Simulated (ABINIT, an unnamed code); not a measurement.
**AlGaP2 (zincblende [001] superlattice) (P-4m2): G0W0 with ABINIT, start to end**

How does a plane-wave GW calculation on AlGaP2 (zincblende [001] superlattice) (P-4m2) run from the first input to the gap?

Method: LDA and many-body steps on it, plane waves, in ABINIT 10.8.3.

The structure was built from a prototype and need not be the compound's stable phase.

## 1. Starting point

The structure is tetragonal, space group P-4m2 (No. 115). The conventional cell has a = 3.831 Å, b = 3.831 Å, c = 10.812 Å, α = 90.00°, β = 90.00°, γ = 90.00°. Nearest to Ga lie 4 P at 2.34 Å. P has 4 Ga at 2.34 Å nearest. P has 2 Ga at 2.34 Å and 2 Al at 2.35 Å nearest. Al has 4 P at 2.35 Å nearest. Nearest to P lie 4 Al at 2.35 Å. It derives from GaP. Farther neighbours are not listed.

The structure was relaxed with LDA. The structure type comes from a generator and need not be one that this composition takes. The runs that relaxed it are not among those shown.

## 2. Ground state

This step: ABINIT 10.8.3; DFT, LDA, plane waves, norm-conserving pseudopotentials.

The ground-state density comes first.

run.abi

```
acell 3*1.0 Angstrom
rprim 
  3.830688026616 0.000000000000 0.000000000000
  0.000000000000 3.830688026616 0.000000000000
  0.000000000000 0.000000000000 10.811721954757
ntypat 3
znucl 31 15 13
natom 8
typat 1 2 1 2 3 2 3 2
xred 
  -0.000000000000 0.000000000000 0.063441387724
  0.500000000000 0.000000000000 0.187500000000
  0.500000000000 0.500000000000 0.311558612276
  -0.000000000000 0.500000000000 0.436103697688
  -0.000000000000 0.000000000000 0.561612115220
  0.500000000000 0.000000000000 0.687500000000
  0.500000000000 0.500000000000 0.813387884780
  -0.000000000000 0.500000000000 0.938896302312
pp_dirpath "pseudos"
pseudos "Ga.upf, P.upf, Al.upf"
ecut 45
ngkpt 4 4 2
nshiftk 1
shiftk 0 0 0
kptopt 1
chksymbreak 0
nband 42
occopt 1
tolvrs 1e-08
nstep 60
prtwf 0
optforces 0
optstress 0
indata_prefix "in"
outdata_prefix "out"
tmpdata_prefix "tmp"
```

Command:

```sh
$ OMP_NUM_THREADS=1 mpirun -n 4 abinit run.abi > log
```

Numbers of over 12 decimals in the logs are rounded to 6 here.

Log:

```text
.Version 10.8.3 of ABINIT. v10.8.2 released Aug 2026.

 Symmetries : space group P-4 m 2 (#115); Bravais tP (primitive tetrag.)
================================================================================
 Values of the parameters that define the memory need of the present run
     intxc =       0    ionmov =       0      iscf =       7    lmnmax =       6
     lnmax =       6     mgfft =     125  mpssoang =       3    mqgrid =    6170
     natom =       8  nloc_mem =       1    nspden =       1   nspinor =       1
    nsppol =       1      nsym =       8    n1xccc =    2501    ntypat =       3
    occopt =       1   xclevel =       1
-    mband =          42        mffmem =           1         mkmem =           3
       mpw =       15476          nfft =      253125          nkpt =          12
================================================================================
  Rough estimation (10% accuracy) of disk space for files :
================================================================================

--------------------------------------------------------------------------------
------------- Echo of variables that govern the present computation ------------
--------------------------------------------------------------------------------
 -outvars: echo values of preprocessed input variables --------
            acell      1.8897261259E+00  1.8897261259E+00  1.8897261259E+00 Bohr

      chksymbreak           0
             ecut      4.50000000E+01 Hartree
-          fftalg         312

              ixc       -1012
              kpt      0.00000000E+00  0.00000000E+00  0.00000000E+00
                       2.50000000E-01  0.00000000E+00  0.00000000E+00
                       5.00000000E-01  0.00000000E+00  0.00000000E+00
                       2.50000000E-01  2.50000000E-01  0.00000000E+00
                       5.00000000E-01  2.50000000E-01  0.00000000E+00
                       5.00000000E-01  5.00000000E-01  0.00000000E+00
                       0.00000000E+00  0.00000000E+00  5.00000000E-01
                       2.50000000E-01  0.00000000E+00  5.00000000E-01
                       5.00000000E-01  0.00000000E+00  5.00000000E-01
                       2.50000000E-01  2.50000000E-01  5.00000000E-01
                       5.00000000E-01  2.50000000E-01  5.00000000E-01
[...]
kptrlatt        4    0    0      0    4    0      0    0    2
          kptrlen      2.89558050E+01
P           mkmem           3
            natom           8
            nband          42
            ngfft          45      45     125
             nkpt          12
            nstep          60
             nsym           8
           ntypat           3
              occ      2.000000  2.000000  2.000000  2.000000  2.000000  2.000000
                       2.000000  2.000000  2.000000  2.000000  2.000000  2.000000
                       2.000000  2.000000  2.000000  2.000000  2.000000  2.000000
                       2.000000  2.000000  2.000000  2.000000  2.000000  2.000000
                       2.000000  2.000000  2.000000  2.000000  2.000000  2.000000
                       2.000000  2.000000  2.000000  2.000000  0.000000  0.000000
                       0.000000  0.000000  0.000000  0.000000  0.000000  0.000000
        optforces           0
        optstress           0
            prtwf           0
            rprim      3.8306880266E+00  0.0000000000E+00  0.0000000000E+00
[...]
spgroup         115

           tolvrs      1.00000000E-08

             xred      0.0000000000E+00  0.0000000000E+00  6.3441387724E-02
[...]
znucl       31.00000   15.00000   13.00000

================================================================================

 chkinp: Checking input parameters for consistency.

================================================================================
== DATASET  1 ==================================================================
-   mpi_nproc: 4, omp_nthreads: 1 (-1 if OMP is not activated)

--- !DatasetInfo
iteration_state: {dtset: 1, }
dimensions: {natom: 8, nkpt: 12, mband: 42, nsppol: 1, nspinor: 1, nspden: 1, mpw: 15476, }
cutoff_energies: {ecut:  45.0, pawecutdg:  -1.0, }
electrons: {nelect:   6.80000000E+01, charge:   0.00000000E+00, occopt:   1.00000000E+00, tsmear:   1.00000000E-02, }

 Real(R)+Recip(G) space primitive vectors, cartesian coordinates (Bohr,Bohr^-1):
 R(1)=  7.2389512  0.0000000  0.0000000  G(1)=  0.1381416  0.0000000  0.0000000
 R(2)=  0.0000000  7.2389512  0.0000000  G(2)=  0.0000000  0.1381416  0.0000000
 R(3)=  0.0000000  0.0000000 20.4311934  G(3)=  0.0000000  0.0000000  0.0489448
 Unit cell volume ucvol=  1.0706439E+03 bohr^3
 Angles (23,13,12)=  9.00000000E+01  9.00000000E+01  9.00000000E+01 degrees

 getcut: wavevector=  0.0000  0.0000  0.0000  ngfft=  45  45 125
         ecut(hartree)=     45.000   => boxcut(ratio)=   2.00982

--- Pseudopotential description ------------------------------------------------
- Ga Generated using ONCVPSP code by D. R. Hamann
- 31.00000  21.00000  180309                  znucl, zion, pspdat
12 -1012 2 -1 1858                            pspcod,pspxc,lmax,lloc,mmax
     nproj     2     2     2
  pspatm : epsatm=   21.89818218
         --- l  ekb(1:nproj) -->
[...]
nproj     2     2     2
  pspatm : epsatm=    0.57439143
         --- l  ekb(1:nproj) -->
[...]
pspatm: atomic psp has been read  and splines computed

   4.96887410E+03                                ecore*ucvol(ha*bohr**3)
--------------------------------------------------------------------------------

_setup2: Arith. and geom. avg. npw (full set) are   15440.219   15440.181

================================================================================

--- !BeginCycle
iteration_state: {dtset: 1, }
solver: {iscf: 7, nstep: 60, nline: 4, wfoptalg: 0, }
tolerances: {tolvrs: 1.00E-08, }

     iter   Etot(hartree)      deltaE(h)  residm     vres2
 ETOT  1  -502.34318489719    -5.023E+02 4.808E-01 3.268E+05
 ETOT  2  -502.27269584991     7.049E-02 1.425E-01 6.674E+05
 ETOT  3  -525.46180140572    -2.319E+01 9.028E-02 4.115E+04
 ETOT  4  -526.45249504623    -9.907E-01 4.033E-02 3.445E+04
 ETOT  5  -527.17302883829    -7.205E-01 1.884E-02 2.429E+04
 ETOT  6  -528.00867943912    -8.357E-01 1.645E-02 1.157E+04
 ETOT  7  -528.27414689656    -2.655E-01 2.232E-02 6.693E+03
 ETOT  8  -528.48866750943    -2.145E-01 4.006E-02 2.292E+03
 ETOT  9  -528.49355696014    -4.889E-03 6.806E-03 1.643E+03
 ETOT 10  -528.56669799653    -7.314E-02 2.926E-03 3.676E+01
 ETOT 11  -528.56803836838    -1.340E-03 1.785E-03 4.634E-01
 ETOT 12  -528.56805962818    -2.126E-05 4.932E-04 2.230E-01
 ETOT 13  -528.56807029821    -1.067E-05 2.201E-03 2.398E-02
 ETOT 14  -528.56807110549    -8.073E-07 2.843E-03 8.953E-04
 ETOT 15  -528.56807113468    -2.919E-08 5.513E-03 6.202E-06
 ETOT 16  -528.56807113482    -1.407E-10 7.116E-04 1.534E-06
 ETOT 17  -528.56807113489    -7.117E-11 6.796E-04 2.066E-09

 At SCF step   17       vres2   =  2.07E-09 < tolvrs=  1.00E-08 =>converged.

--- !ResultsGS
iteration_state: {dtset: 1, }
comment   : Summary of ground state results
lattice_vectors:
- [  7.2389512,   0.0000000,   0.0000000, ]
- [  0.0000000,   7.2389512,   0.0000000, ]
- [  0.0000000,   0.0000000,  20.4311934, ]
lattice_lengths: [   7.23895,    7.23895,   20.43119, ]
lattice_angles: [ 90.000,  90.000,  90.000, ] # degrees, (23, 13, 12)
lattice_volume:   1.0706439E+03
convergence: {deltae: -7.117E-11, res2:  2.066E-09, residm:  6.796E-04, diffor:  0.000E+00, }
etotal    :  -5.28568071E+02
entropy   :   0.00000000E+00
fermie    :   1.77455245E-01
cartesian_stress_tensor: null
pressure_GPa: null
xred      :
- [  0.0000E+00,   0.0000E+00,   6.3441E-02, Ga]
- [  5.0000E-01,   0.0000E+00,   1.8750E-01,  P]
- [  5.0000E-01,   5.0000E-01,   3.1156E-01, Ga]
- [  0.0000E+00,   5.0000E-01,   4.3610E-01,  P]
- [  0.0000E+00,   0.0000E+00,   5.6161E-01, Al]
- [  5.0000E-01,   0.0000E+00,   6.8750E-01,  P]
- [  5.0000E-01,   5.0000E-01,   8.1339E-01, Al]
- [  0.0000E+00,   5.0000E-01,   9.3890E-01,  P]
cartesian_forces: null
force_length_stats: {min: null, max: null, mean: null, }

 Integrated electronic density in atomic spheres:
 ------------------------------------------------
 Atom  Sphere_radius  Integrated_density
[...]
================================================================================

 ----iterations are completed or convergence reached----

 Mean square residual over all n,k,spin=   34.007E-07; max=  67.957E-05
 reduced coordinates (array xred) for    8 atoms
[...]
0.000000000000      0.500000000000      0.436103697688
       0.000000000000      0.000000000000      0.561612115220
       0.500000000000      0.000000000000      0.687500000000
       0.500000000000      0.500000000000      0.813387884780
       0.000000000000      0.500000000000      0.938896302312
 rms dE/dt=  0.0000E+00; max dE/dt=  0.0000E+00; dE/dt below (all hartree)
    1       0.000000000000      0.000000000000      0.000000000000
    2       0.000000000000      0.000000000000      0.000000000000
    3       0.000000000000      0.000000000000      0.000000000000
    4       0.000000000000      0.000000000000      0.000000000000
    5       0.000000000000      0.000000000000      0.000000000000
    6       0.000000000000      0.000000000000      0.000000000000
    7       0.000000000000      0.000000000000      0.000000000000
    8       0.000000000000      0.000000000000      0.000000000000

 cartesian coordinates (angstrom) at end:
    1      0.000000     0.000000     0.685911
    2      1.915344     0.000000     2.027198
    3      1.915344     1.915344     3.368485
    4      0.000000     1.915344     4.715032
    5      0.000000     0.000000     6.071994
    6      1.915344     0.000000     7.433059
    7      1.915344     1.915344     8.794124
    8      0.000000     1.915344    10.151086
 length scales=  1.889726125908  1.889726125908  1.889726125908 bohr
              =  1.000000000000  1.000000000000  1.000000000000 angstroms
 prteigrs : about to open file out_EIG
 Fermi (or HOMO) energy (hartree) =   0.17746   Average Vxc (hartree)=  -0.36006
 Eigenvalues (hartree) for nkpt=  12  k points:
 kpt#   1, nband= 42, wtk=  0.03125, kpt=  0.0000  0.0000  0.0000 (reduced coord)
  -5.06225   -5.06225   -3.26723   -3.26720   -3.26700   -3.26700   -3.26686   -3.26686
  -0.35981   -0.35744   -0.35589   -0.35589   -0.35468   -0.35468   -0.35382   -0.35310
  -0.35235   -0.35190   -0.27271   -0.23406   -0.23155   -0.16781   -0.05144    0.05432
   0.05549    0.08534    0.08534    0.11976    0.11976    0.12031    0.12031    0.17723
   0.17746    0.17746    0.22844    0.24645    0.25528    0.26686    0.27787    0.31808
   0.32888    0.32904
 prteigrs : prtvol=0 or 1, do not print more k-points.

--- !EnergyTerms
iteration_state     : {dtset: 1, }
comment             : Components of total free energy in Hartree
kinetic             :  2.52043113427512E+02
hartree             :  3.17159090418268E+02
xc                  : -6.09961817965253E+01
Ewald energy        : -1.56933447285795E+02
psp_core            :  4.64101480968595E+00
local_psp           : -7.71128610353932E+02
non_local_psp       : -1.13353050354107E+02
total_energy        : -5.28568071134893E+02
total_energy_eV     : -1.43830699409447E+04
band_energy         : -6.66068975926041E+01

== END DATASET(S) ==============================================================
================================================================================

 -outvars: echo values of variables after computation  --------
           etotal     -5.2856807113E+02
            nband          42
             nkpt          12
          spgroup         115
 [... the other variables as echoed above ...]

 Calculation completed.
```

Elapsed: 2.2 min, on 4 MPI ranks of Arm Neoverse V1, shared host; peak memory 0.59 GiB.

Numbers from this step:

```yaml
total_energy: -14383.0699 eV
gap: 1.370 eV
k_of_the_valence_top: 0, 0, 0
k_of_the_conduction_bottom: 0.5, 0.5, 0
least_direct_gap: 1.387 eV
```

The gap is indirect, with the least direct gap 0.017 eV higher.

## 3. Empty states on the mesh, 4×4×1 mesh, 495 bands

The sums over transitions need many empty states on a uniform mesh; this step solves for them.

Edit run.abi of step 2 so:

```diff
@@ -21,3 +21,3 @@
 ecut 45
-ngkpt 4 4 2
+ngkpt 4 4 1
 nshiftk 1
@@ -26,9 +26,10 @@
 chksymbreak 0
-nband 42
-occopt 1
-tolvrs 1e-08
+iscf -2
+irdden 1
+istwfk *1
+nband 495
+nbdbuf 44
+tolwfr 1e-09
 nstep 60
-prtwf 0
-optforces 0
-optstress 0
+prtvol 0
 indata_prefix "in"
```

Log:

```text
.Version 10.8.3 of ABINIT. v10.8.2 released Aug 2026.

 Symmetries : space group P-4 m 2 (#115); Bravais tP (primitive tetrag.)
[... echo of the input left out ...]
== DATASET  1 ==================================================================
-   mpi_nproc: 4, omp_nthreads: 1 (-1 if OMP is not activated)

--- !DatasetInfo
iteration_state: {dtset: 1, }
dimensions: {natom: 8, nkpt: 6, mband: 495, nsppol: 1, nspinor: 1, nspden: 1, mpw: 15521, }
cutoff_energies: {ecut:  45.0, pawecutdg:  -1.0, }
electrons: {nelect:   6.80000000E+01, charge:   0.00000000E+00, occopt:   1.00000000E+00, tsmear:   1.00000000E-02, }

 Real(R)+Recip(G) space primitive vectors, cartesian coordinates (Bohr,Bohr^-1):
 R(1)=  7.2389512  0.0000000  0.0000000  G(1)=  0.1381416  0.0000000  0.0000000
 R(2)=  0.0000000  7.2389512  0.0000000  G(2)=  0.0000000  0.1381416  0.0000000
 R(3)=  0.0000000  0.0000000 20.4311934  G(3)=  0.0000000  0.0000000  0.0489448
 Unit cell volume ucvol=  1.0706439E+03 bohr^3
 Angles (23,13,12)=  9.00000000E+01  9.00000000E+01  9.00000000E+01 degrees

 getcut: wavevector=  0.0000  0.0000  0.0000  ngfft=  45  45 125
         ecut(hartree)=     45.000   => boxcut(ratio)=   2.00982

--- Pseudopotential description ------------------------------------------------
- Ga Generated using ONCVPSP code by D. R. Hamann
- 31.00000  21.00000  180309                  znucl, zion, pspdat
12 -1012 2 -1 1858                            pspcod,pspxc,lmax,lloc,mmax
     nproj     2     2     2
  pspatm : epsatm=   21.89818218
         --- l  ekb(1:nproj) -->
             0    4.942386   -1.222782
             1   -5.724586   -1.365263
             2  -10.663097   -3.851155
 pspatm: atomic psp has been read  and splines computed

- P Generated using ONCVPSP code by D. R. Hamann
- 15.00000   5.00000  180309                  znucl, zion, pspdat
12 -1012 2 -1 1298                            pspcod,pspxc,lmax,lloc,mmax
     nproj     2     2     2
  pspatm : epsatm=    7.03163270
         --- l  ekb(1:nproj) -->
[...]
pspatm: atomic psp has been read  and splines computed

- Al Generated using ONCVPSP code by D. R. Hamann
- 13.00000   3.00000  180309                  znucl, zion, pspdat
12 -1012 2 -1 1854                            pspcod,pspxc,lmax,lloc,mmax
     nproj     2     2     2
  pspatm : epsatm=    0.57439143
         --- l  ekb(1:nproj) -->
[...]
pspatm: atomic psp has been read  and splines computed

--------------------------------------------------------------------------------

================================================================================
 prteigrs : about to open file out_EIG
 Non-SCF case, kpt    1 (  0.00000  0.00000  0.00000), residuals and eigenvalues=
  4.25E-10  3.97E-10  1.51E-10  2.17E-10  1.82E-10  1.88E-10  2.01E-10  1.50E-10
  4.10E-10  6.61E-10  5.85E-10  7.32E-10  7.03E-10  1.24E-10  7.21E-10  5.44E-10
[...]
5.23E-04  1.08E-03  3.48E-04  2.12E-04  6.82E-04  1.48E-03  1.95E-03
 -5.0622E+00 -5.0622E+00 -3.2672E+00 -3.2672E+00 -3.2670E+00 -3.2670E+00
 -3.2669E+00 -3.2669E+00 -3.5981E-01 -3.5744E-01 -3.5589E-01 -3.5589E-01
 -3.5468E-01 -3.5468E-01 -3.5382E-01 -3.5310E-01 -3.5234E-01 -3.5190E-01
[...]
4.0035E+00  4.0105E+00  4.0106E+00  4.0358E+00  4.0367E+00  4.0375E+00
  4.0380E+00  4.0419E+00  4.0428E+00  4.0453E+00  4.0716E+00  4.0736E+00
[...]
prteigrs : prtvol=0 or 1, do not print more k-points.

--- !ResultsGS
iteration_state: {dtset: 1, }
comment   : Summary of ground state results
lattice_vectors:
- [  7.2389512,   0.0000000,   0.0000000, ]
- [  0.0000000,   7.2389512,   0.0000000, ]
- [  0.0000000,   0.0000000,  20.4311934, ]
lattice_lengths: [   7.23895,    7.23895,   20.43119, ]
lattice_angles: [ 90.000,  90.000,  90.000, ] # degrees, (23, 13, 12)
lattice_volume:   1.0706439E+03
convergence: {deltae:  0.000E+00, res2:  0.000E+00, residm:  9.979E-10, diffor:  0.000E+00, }
etotal    :  -5.28568071E+02
entropy   :   0.00000000E+00
fermie    :   1.77455245E-01
cartesian_stress_tensor: null
pressure_GPa: null
xred      :
- [  0.0000E+00,   0.0000E+00,   6.3441E-02, Ga]
- [  5.0000E-01,   0.0000E+00,   1.8750E-01,  P]
- [  5.0000E-01,   5.0000E-01,   3.1156E-01, Ga]
- [  0.0000E+00,   5.0000E-01,   4.3610E-01,  P]
- [  0.0000E+00,   0.0000E+00,   5.6161E-01, Al]
- [  5.0000E-01,   0.0000E+00,   6.8750E-01,  P]
- [  5.0000E-01,   5.0000E-01,   8.1339E-01, Al]
- [  0.0000E+00,   5.0000E-01,   9.3890E-01,  P]
cartesian_forces: null
force_length_stats: {min: null, max: null, mean: null, }

 Integrated electronic density in atomic spheres:
 ------------------------------------------------
 Atom  Sphere_radius  Integrated_density
[...]
================================================================================

 ----iterations are completed or convergence reached----

 Mean square residual over all n,k,spin=   37.852E-11; max=  99.795E-11
 reduced coordinates (array xred) for    8 atoms
[...]
0.500000000000      0.500000000000      0.813387884780
       0.000000000000      0.500000000000      0.938896302312

 cartesian coordinates (angstrom) at end:
    1      0.000000     0.000000     0.685911
    2      1.915344     0.000000     2.027198
    3      1.915344     1.915344     3.368485
[...]
7      1.915344     1.915344     8.794124
    8      0.000000     1.915344    10.151086
 length scales=  1.889726125908  1.889726125908  1.889726125908 bohr
              =  1.000000000000  1.000000000000  1.000000000000 angstroms
 prteigrs : about to open file out_EIG
 Eigenvalues (hartree) for nkpt=   6  k points:
 kpt#   1, nband=495, wtk=  0.06250, kpt=  0.0000  0.0000  0.0000 (reduced coord)
[...]
3.96689    3.96690    3.97152    3.97990    3.97990    3.98268    3.99794    3.99796
   4.00355    4.01046    4.01058    4.03583    4.03675    4.03751    4.03802    4.04191
   4.04279    4.04530    4.07158    4.07363    4.07566    4.07923    4.09070
 prteigrs : prtvol=0 or 1, do not print more k-points.

== END DATASET(S) ==============================================================
================================================================================

 -outvars: echo values of variables after computation  --------
            nband         495
             nkpt           6
          spgroup         115
 [... the other variables as echoed above ...]

 Calculation completed.
```

It took 23 min on 4 MPI ranks; peak memory 1.3 GiB; 1.6 h of CPU time.

This step gave:

```
gap                                                           : 1.370 eV
k of the valence top                                          : 0, 0, 0
k of the conduction bottom                                    : 0.5, 0.5, 0
least direct gap                                              : 1.387 eV
k points computed                                             : 6
lowest point of the top converged band, above the valence top : 98.4353 eV
```

On this mesh the gap is 1.370 eV.

[end of part 1 of 2]

[Paths, hosts, dates, memory and timing lines, banners, echoed tables and standing remarks are left out of the program output.]

[Logs are printed without paths, hosts, clocks, repeated set-up lines and the standing remarks that a program may print on its own settings, such as how far it seeks lower states.]

[Runs of the session that timed out or met a known fault of the program may be left out.]

[Hosts, paths, dates, database ids (printed as entryN), source tags and the programs' standing remarks are cut or masked in the printed files.]

[G0W0 gaps are taken among the corrected bands and points alone; a level outside them can change the order at an edge.]

[Where the unnamed code stands beside ABINIT at settings called matched, ABINIT's density can come from a denser mesh and the files from another edition; pairs whose starting gaps differed by over 0.03 eV were left out, so agreement reads better than it is.]
